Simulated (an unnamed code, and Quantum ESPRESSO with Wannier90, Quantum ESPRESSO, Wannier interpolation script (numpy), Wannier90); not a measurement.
# Do two codes agree on the Hall response of free-standing triangular Fe monolayer, spacing 2.52 A?

Aim: run one cell of free-standing triangular Fe monolayer, spacing 2.52 A through two programs and see how far the Hall conductivities agree.

Main program and level: unnamed code, and Quantum ESPRESSO with Wannier90; PBEsol, plane waves, spinors with spin–orbit coupling; Wannier interpolation.

## Step 1: The structure

The cell holds 1 atom: 1 Fe. Cell: a = 2.520 Å, b = 2.520 Å, c = 14.000 Å, α = 90.0°, β = 90.0°, γ = 120.0°. model lattice. Vacuum lies along c.

 

## Step 2: SCF on spinors, the unnamed code

Anomalous and spin Hall currents need spin–orbit coupling here, so the states are spinors from the start. The run fixes the density and the energy scale for the windows of the Wannier step. With the coupling on, the direction of the moments lowers the symmetry and decides which components may be finite. A path through the zone is solved too, as a test for the model.

Starting order: parallel moments, majority spin along (0.00, 0.00, 1.00).

File input.yaml:

```yaml
crystal:
  lattice:
    - [2.52, 0.0, 0.0]
    - [-1.26, 2.182384, 0.0]
    - [0.0, 0.0, 14.0]
  atoms:
    - { symbol: Fe, position: [0.0, 0.0, 0.5], spin: 2.8, spin_axis: [0.0, 0.0, 1.0] }
kpoints:
  mp_grid: { grid: [9, 9, 1] }
  band_path:
    path:
      - [0.0, 0.0, 0.0]
      - [0.5000000015, -2.0e-09, 0.0]
      - [0.3333333343, 0.3333333303, 0.0]
      - [0.0, 0.0, 0.0]
    npoints: 15
scf:
  occupations: { method: fermi_dirac, width: 0.05 }
  n_extra_bands: 12
  max_iter: 120
hamiltonian:
  xc: pbesol
  pseudopotentials: { kind: nc_fr }
magnetization:
  noncollinear: true
  spin_orbit: true
basis:
  ecutwfc: 980.0
output:
  write_bands: true
  eigenvalues: true
checkpoint:
  write: ck
```

Launch:

```sh
$ dft run input.yaml --threads 2 --pin off --max-ram 6144MiB --backend cpu --events-out ev --progress --plain --runs-dir out
```

Numbers of over 12 decimals in the logs are rounded to 6 here.

What it wrote:

```text
Warning: basis.ecutwfc = 980 eV is below the records' recommended 1224.512381 eV, and the density's cutoff is lower with it unless basis.ecutrho_ratio is high enough to keep the records' density cutoff: compare with a run at a higher cutoff
scf.n_extra_bands = 12 over 16 filled bands (N_el = 16.0): the run solves 28 bands
Engine: dft, aarch64-unknown-linux-gnu
Pseudopotentials: kind: nc_fr
[...]
k-point 0: bands = [... 12 lower, -3.3398, -2.4168, -2.3465, -1.3532, -1.0641, -0.7814, -0.7587, -0.6703, ... 8 higher]
  k-point 1: bands = [... 12 lower, -3.1876, -2.9112, -2.4196, -1.1840, -0.9781, -0.9306, -0.4896, -0.2745, ... 8 higher]
  k-point 2: bands = [... 12 lower, -3.5929, -2.6508, -2.5236, -1.4062, -1.3513, -0.6781, 0.1298, 0.5261, ... 8 higher]
  k-point 11: bands = [... 12 lower, -3.1894, -1.6584, -1.6157, -1.1373, -1.0876, 0.4062, 5.5302, 5.5791, ... 8 higher]
[key lines of the parts left out:]
SCF converged after 14 iterations
Magnetization: |M| = 2.9210 μB,  M = (+0.0000, +0.0000, +2.9210) μB
Free energy (F): -3404.904162 eV
Fermi energy:    -1.086032 eV
```

Elapsed: 25 s, on 2 threads of Arm Neoverse V2, shared host; peak memory 0.64 GiB.

This step gave:

- Fermi energy: -1.086 eV
- magnetization: 2.921 μB

The run ends ferromagnetic, in the typed pattern.

The cutoff lies under the one recommended for these potentials, to save time; total energies need not be converged at it.

## Step 3: Overlaps and projections

Hall sums need up to millions of k-points, far too many to solve directly. Wannier functions carry the Hamiltonian from a coarse mesh to any point. States in the frozen window are kept exactly on the mesh, and the wide outer window gives the s and p orbitals states to project on.

Trial orbitals: Fe 4s, Fe 4p and Fe 3d (18 spinor functions). The windows are counted from the Fermi energy of the run before: outer to 38.0 eV above it, frozen to 3.0 eV.

input.yaml, the sections that differ from step 2:

```yaml
kpoints:
  mp_grid: { grid: [9, 9, 1] }
checkpoint:
  read: ck
  post_process_only: true
output:
  wannier:
    kmesh: [6, 6, 1]
    projections:
      - { species: Fe, l: s, shell: 4 }
      - { species: Fe, l: p, shell: 4 }
      - { species: Fe, l: d, shell: 3 }
    seedname: w
    disentanglement: { window: [-7.26, 36.91], frozen_window: [-7.26, 1.91] }
# crystal, scf, hamiltonian, magnetization, basis: as in step 2
```

What it wrote:

```text
[...]
Fe: the file doesn't list 4p, so it is added from the neutral free atom
[...]
Crystal: 1 atoms, lattice volume = 76.995 Å³
Basis set: ecut = 980 eV, 5387 PW (Γ)
Bands: 28, of which v1, the nominal top of the filled ones, is band 16 counted from 1 (15 counted from 0)
Symmetry: 12 space group operations + 12 with time reversal
[...]
k-points: 12 of 81 (time reversal used)
[...]
--- Band table (eV; the first three rows and the last of 12) ---
  k-point 0: bands = [... 12 lower, -3.3398, -2.4168, -2.3465, -1.3532, -1.0641, -0.7814, -0.7587, -0.6703, ... 8 higher]
  k-point 1: bands = [... 12 lower, -3.1876, -2.9112, -2.4196, -1.1840, -0.9781, -0.9306, -0.4896, -0.2745, ... 8 higher]
  k-point 2: bands = [... 12 lower, -3.5929, -2.6508, -2.5236, -1.4062, -1.3513, -0.6781, 0.1298, 0.5261, ... 8 higher]
  k-point 11: bands = [... 12 lower, -3.1894, -1.6584, -1.6157, -1.1373, -1.0876, 0.4062, 5.5302, 5.5791, ... 8 higher]
[key lines of the parts left out:]
Magnetization: |M| = 2.9210 μB,  M = (+0.0000, +0.0000, +2.9210) μB
Free energy (F): -3404.904162 eV
Fermi energy:    -1.086032 eV
```

Elapsed: 87 s, on 2 threads; peak memory 1.1 GiB; 2.8 min of CPU time.

The run wrote the overlaps, projections and energies for the next step.

## Step 4: Sums over the zone

The Berry curvature peaks sharply where spin–orbit coupling splits states near the Fermi energy, so the sum is repeated on finer meshes, and a temperature smooths the occupation step.

A script picks the subspace from the projections, lowers the spread by a short descent, and takes spin and orbital operators from the orthonormalised projections. Pairs of states closer than 0.02 eV are damped in the spin and orbital sums (the key broadening serves the optics alone). Meshes are rounded to multiples of the Wannier mesh, and the results are averaged over the point group, which imposes its zeros and equalities. The tops of the windows are set anew from the energies on the Wannier mesh. The cell holds 14.0 Å along the normal, vacuum included. Logs give S/cm of that cell; tables and results give the sheet's conductance, and components with a current or field along the normal have no meaning. The axis is that of the majority spin, which the programs print as a positive magnetization.

File berry.in:

```
seed = w
model = projections
fermi_energy = -1.08603
temperature = 300
threads = 2
electrons = 8
moments = -0.000 -0.000 2.767
meshes = 72 72 1  162 162 1  240 240 1
reduce_mesh = true
outer_window = -7.26 36.80
frozen_window = -7.26 1.91
subspace_iterations = 15
spread_steps = 150
start = atomic
broadening = 0.2
plane = -0.5 -0.5 -0.0  1 0 0  0 1 0
plane_points = 61
node_window = 0.2
node_mesh = 14
tight_binding_limit = true
bands_file = bands.tsv
path = 0 0 0  0.5 -2e-09 0  0.33333333 0.33333333 0  0 0 0
check_window = 1.5
```

Launch:

```sh
$ python berry.py berry.in
```

What it wrote:

```text
Wannier interpolation of Berry-phase quantities

 bands 104, functions 18, k-points 36 (6 6 1), neighbours 8
 states in the outer window: 79 to 95; frozen: 10 to 14
 subspace: Omega_I = 13.0053 A^2 after 15 iterations; least singular value of the projections 8.24e-02; spread descent 150 steps; share on the trial orbitals 0.9559
 total spread 17.1630 A^2
   n      centre (A)                     spread (A^2)
   1   -0.1675    0.1543    7.8048     1.2364
   2    0.0234    0.0144    6.1301     1.2628
   3   -0.1660    0.1526    6.1932     1.2368
   4    0.0232    0.0122    7.8719     1.2638
   5    0.5933    0.0982    7.0033     1.3041
   6   -0.6000    0.0875    6.9970     1.2582
[...]
sums are averaged over 24 operations of the point group (12 with time reversal)
 Fermi level of the model for 8 electrons at 300 K: -1.1079 eV (-22 meV from the typed one)

 bands on the path within 1.5 eV of the Fermi level: miss against the run's own, r.m.s. 28.1 meV, largest 235 meV (480 levels)
 model ready after 4 s

 anomalous Hall conductivity at the Fermi level (S/cm)
   mesh            T = 0: yz          zx          xy    |  T: yz          zx          xy       seconds   points summed
   72   72    1          0.0         0.0      -317.0  |         0.0         0.0      -308.8       1.3      5184
  162  162    1          0.0         0.0      -417.4  |         0.0         0.0      -314.4       0.7      2700
  240  240    1          0.0         0.0      -413.0  |         0.0         0.0      -301.7       1.3      5544
 mesh 72 72 1: spin Hall z:xy x:yz y:zx    -117.9      -4.7       2.6; orbital     529.1    -338.7     -94.7; Nernst   0.000   0.000   0.651
 mesh 162 162 1: spin Hall z:xy x:yz y:zx    -127.8      -4.7       3.1; orbital     527.9    -338.8     -91.1; Nernst   0.000   0.000   0.322
 mesh 240 240 1: spin Hall z:xy x:yz y:zx    -126.0      -4.8       3.1; orbital     528.4    -339.4     -91.3; Nernst   0.000   0.000   0.137
 without the off-diagonal position elements, mesh 162 162 1, at T:         0.0         0.0      -306.6
 largest part removed by the averaging on the shifted mesh 72 72 1 (noise of model and mesh): ahc 0, shc 0, ohc 13

 at the Fermi level, T = 300 K: states below 8.000, density of states 1.227 /eV a cell
 anomalous Nernst conductivity yz zx xy (A/(m K)):     0.000     0.000     0.137
 plasma energies xx yy zz (eV):    3.918    3.918    0.000
 spin moment of the model (muB):    0.000    0.000    2.918
 orbital moment about the atoms (muB):   0.0000   0.0000   0.0765
 spin Hall conductivity ((hbar/e) S/cm); rows current, columns field
   x         0.0        0.0        0.0
             0.0        0.0       -4.8
             0.0       -3.1        0.0
   y         0.0        0.0        4.8
             0.0        0.0        0.0
             3.1        0.0        0.0
   z         0.0     -126.0        0.0
           126.0        0.0        0.0
             0.0        0.0        0.0
 orbital (atom-centred) Hall conductivity ((hbar/e) S/cm); rows current, columns field
   x         0.0        0.0        0.0
             0.0        0.0     -339.4
             0.0       91.3        0.0
   y         0.0        0.0      339.4
             0.0        0.0        0.0
           -91.3        0.0        0.0
   z         0.0      528.4        0.0
          -528.4        0.0        0.0
             0.0        0.0        0.0
[...]
curvature map on 61 x 61 points: largest |Omega| x y z (A^2)        0.3        0.2     3249.0

 touching points of neighbouring bands within 0.2 eV: 7 found (0 s; the search isn't exhaustive)
    k (fractional)              lower band  E-EF (eV)  Chern number
   0.1452  -0.0956   0.0000        9       0.126 line or unresolved
   0.1683  -0.0159   0.0000        8      -0.046 line or unresolved
  -0.0070   0.1651   0.0000        8      -0.051 line or unresolved
  -0.1453   0.0502   0.0000        9       0.126 line or unresolved
  -0.0216  -0.1072   0.0000        9       0.162 line or unresolved
   0.0863  -0.1694   0.0000        8       0.036 line or unresolved
  -0.1631   0.0037   0.0000        8      -0.048 line or unresolved

 done after 8 s
```

The job ended after 8.8 s (2 threads; peak memory 0.28 GiB; 13 s of CPU time).

Counting electrons on the dense mesh moves the Fermi energy by -22 meV from the typed one; the mesh and smearing of the self-consistent run and the miss of the model all enter. All sums of the script use the moved value.

The model follows the run's bands within 1.5 eV of the Fermi energy to 28 meV r.m.s. and 235 meV at worst, inside the 50 and 400 meV that were set as limits.

On the meshes from coarse to fine the Hall conductance at 300 K reads -1.116, -1.136 and -1.090 e²/h. The last step changes it by about 4 %.

On the meshes from coarse to fine the spin Hall component z:xy at 300 K reads -0.426, -0.462 and -0.455 (hbar/e) e²/h. The last step changes it by about 1 %, so at the Fermi energy the sum has settled for this model.

T = 300 K, mesh [240, 240, 1]. The anomalous Hall conductivity, xy by shift of the Fermi energy, zero at the neutral filling:

```tsv
shift of the Fermi energy (eV)	anomalous Hall conductivity, xy (e²/h)
-1.50	-0.203
-1.40	-0.227
-1.35	-0.691
-1.25	-0.458
-1.20	-0.311
-1.10	-0.412
-1.00	-0.886
-0.95	-1.55
-0.85	-2.16
-0.75	-2.27
-0.70	-2.03
-0.60	-0.734
-0.55	-0.321
-0.45	-0.283
-0.35	-0.272
-0.30	-0.283
-0.20	-0.322
-0.10	-0.518
-0.05	-0.826
0.00	-1.09
0.05	-0.894
0.10	-0.696
0.20	-0.581
0.30	-1.00
0.35	-1.03
0.45	-0.864
0.55	-0.519
0.60	-0.595
0.70	-0.547
0.75	-0.315
0.85	-0.188
0.95	-0.204
1.00	-0.327
1.10	-0.409
1.20	-0.3
1.25	-0.293
1.35	-0.423
1.40	-0.199
1.50	-0.046
```

T = 300 K, mesh [240, 240, 1]. Spin Hall conductivity, z:xy against shift of the Fermi energy, zero at the neutral filling:

```tsv
shift of the Fermi energy (eV)	spin Hall conductivity, z:xy ((hbar/e) e²/h)
-1.50	0.139
-1.35	0.31
-1.20	0.057
-1.05	0.008
-0.95	-0.252
-0.80	0.568
-0.65	0.533
-0.50	0.437
-0.35	0.081
-0.20	-0.013
-0.05	-0.296
0.00	-0.455
0.05	-0.408
0.20	-0.145
0.35	-0.4
0.50	-0.233
0.65	0.045
0.80	-0.029
0.95	-0.031
1.05	-0.044
1.20	-0.08
1.35	-0.181
1.50	-0.012
```

## Step 5: The state with spin–orbit coupling, Quantum ESPRESSO

The second program starts from the same cell and the same pattern of moments (typed as fractions of the valence charge, somewhat larger).

Starting order: parallel moments, majority spin along (0.00, 0.00, 1.00).

File scf.in:

```
&control
  calculation = 'scf', prefix = 'w', outdir = './tmp', pseudo_dir = './pseudo'
/
&system
  ibrav = 0, nat = 1, ntyp = 1
  ecutwfc = 77
  occupations = 'smearing', smearing = 'fd', degauss = 0.003675
  nbnd = 29
  noncolin = .true., lspinorb = .true.
  starting_magnetization(1) = 0.262, angle1(1) = 0.0000, angle2(1) = 0.0000
/
&electrons
  conv_thr = 1e-09, mixing_beta = 0.4, mixing_mode = 'plain', electron_maxstep = 100
/
CELL_PARAMETERS angstrom
 2.52000000 0.00000000 0.00000000
 -1.26000000 2.18238400 0.00000000
 0.00000000 0.00000000 14.00000000
ATOMIC_SPECIES
 Fe 1.0 Fe.upf
ATOMIC_POSITIONS crystal
 Fe 0.00000000 0.00000000 0.50000000
K_POINTS automatic
 9 9 1 0 0 0
```

Launch:

```sh
$ OMP_NUM_THREADS=1 mpirun -n 2 pw.x -nk 2 -in scf.in > scf.out
```

What it wrote:

```text
[excerpt: banner, timings and solver notes left out]
Program PWSCF v.7.5 starts
     bravais-lattice index     =            0
     lattice parameter (alat)  =       4.7621  a.u.
     unit-cell volume          =     519.5847 (a.u.)^3
     number of atoms/cell      =            1
     number of atomic types    =            1
     number of electrons       =        16.00
     number of Kohn-Sham states=           29
[...]
Called by *egterg:
     Called by h_psi:
     General routines
     Parallel routines
=------------------------------------------------------------------------------=
   JOB DONE.
=------------------------------------------------------------------------------=
=------------------------------------------------------------------------------=
   JOB DONE.
=------------------------------------------------------------------------------=
[key lines of the parts left out:]
total magnetization       =     0.00    -0.00     2.92 Bohr mag/cell
!    total energy              =    -250.26547584 Ry
the Fermi energy is    -1.0842 ev
convergence has been achieved in  11 iterations
```

This step gave:

```
Fermi energy           : -1.084 eV
magnetization          : 0, 0, 2.92 μB
absolute magnetization : 2.98 μB
```

The run ends ferromagnetic, in the typed pattern.

## Step 6: States on the Wannier mesh

This interface needs every point of a uniform mesh, without symmetry, and many empty states for the outer window.

File nscf.in:

```
&control
  calculation = 'nscf', prefix = 'w', outdir = './tmp', pseudo_dir = './pseudo', verbosity = 'low'
/
&system
  ibrav = 0, nat = 1, ntyp = 1
  ecutwfc = 77
  occupations = 'smearing', smearing = 'fd', degauss = 0.003675
  nbnd = 89
  noncolin = .true., lspinorb = .true.
  starting_magnetization(1) = 0.262, angle1(1) = 0.0000, angle2(1) = 0.0000
  nosym = .true., noinv = .true.
/
&electrons
  conv_thr = 1e-09, mixing_beta = 0.4, mixing_mode = 'plain', electron_maxstep = 100, diago_full_acc = .true.
/
CELL_PARAMETERS angstrom
 2.52000000 0.00000000 0.00000000
 -1.26000000 2.18238400 0.00000000
 0.00000000 0.00000000 14.00000000
ATOMIC_SPECIES
 Fe 1.0 Fe.upf
ATOMIC_POSITIONS crystal
 Fe 0.00000000 0.00000000 0.50000000
K_POINTS crystal
36
 0.0000000000 0.0000000000 0.0000000000 0.02777778
 0.0000000000 0.1666666667 0.0000000000 0.02777778
 0.0000000000 0.3333333333 0.0000000000 0.02777778
 ... (the rest of the uniform mesh)
```

Launch:

```sh
$ OMP_NUM_THREADS=1 mpirun -n 2 pw.x -nk 2 -in nscf.in > nscf.out
```

What it wrote:

```text
[excerpt: banner, timings and solver notes left out]
[banner, memory and clock lines left out]
     bravais-lattice index     =            0
     lattice parameter (alat)  =       4.7621  a.u.
     unit-cell volume          =     519.5847 (a.u.)^3
     number of atoms/cell      =            1
     number of atomic types    =            1
     number of electrons       =        16.00
     number of Kohn-Sham states=           89
     kinetic-energy cutoff     =      77.0000  Ry
     charge density cutoff     =     308.0000  Ry
[...]
22.6929  22.7185  23.1277  23.2717  25.8150  25.8291  25.8557  25.8830
    26.1435  26.1998  26.3119  26.3999  27.8797  28.4381  29.9792  30.0463
    30.1739  30.3731  30.4227  30.6329  30.7448  30.7865  31.1871  31.2035
    31.4241  31.5690  32.3922  32.7968  33.3319  33.4222  33.5577  33.8299
    36.8206
     the Fermi energy is    -1.0825 ev
     (compare with:    -1.0842 eV, computed in scf)
     XML data file, pseudopotentials, collected wavefunctions
```

## Step 7: The interface to Wannier90

Overlaps between neighbouring points give spreads and the position operator; the spin matrices serve the spin current.

File pw2wan.in:

```
&inputpp
  outdir = './tmp', prefix = 'w', seedname = 'w'
  write_mmn = .true., write_amn = .true., write_spn = .true., spn_formatted = .true.
/
```

Launch:

```sh
$ OMP_NUM_THREADS=1 mpirun -n 2 pw2wannier90.x -in pw2wan.in > pw2wannier90.out
```

What it wrote:

```text
[excerpt: banner, timings and solver notes left out]
[banner, memory and clock lines left out]
     Reading nscf_save data
     ./tmp/w.save/
     IMPORTANT: XC functional enforced from input :
     Exchange-correlation= PBESOL
                           (   1   4  10   8   0   0   0)
     Any further DFT definition will be discarded
     Please, verify this is what you really want
     Reading collected, re-writing distributed wavefunctions
      Spin CASE ( non-collinear )
  Wannier mode is: standalone
  -----------------
  *** Reading nnkp
  -----------------
[...]
0.000000    0.000000    2.777778  1  1  1    1.000000
[... cut ...]
  *** Compute  A projections
  Number of local k points =       36
  AMN calculated
  ---------------
  *** Compute  M
  ---------------
  Number of local k points =       36
  MMN calculated
  ------------------
  *** Compute  Spin
  ------------------
  Number of local k points =       36
  SPIN calculated
  *** Orbital terms are not computed
  *** SHC terms are not computed
  ----------------
  *** Write bands
  ----------------
  *** Plot info is not printed
  *** Parity info is not printed
  ------------
  *** Stop pp
  ------------
     Internal routines:
     Internal routines:
```

(Continued in part 2 of 2.)

[Logs and program files are shortened in this print: banners, set-up blocks, solver, clock and traceback lines can be left out without a mark of their own.]

[Logs are printed without paths, hosts, clocks, repeated set-up lines and the standing remarks that a program may print on its own settings, such as how far it seeks lower states.]

[Hosts, paths, dates, database ids (printed as entryN), source tags and the programs' standing remarks are cut or masked in the printed files.]

[Where a cell is said to come from a database of computed structures, the database is the Materials Project.]

[Lattice constants of own cells that a recipe calls measured were typed without a cited source.]
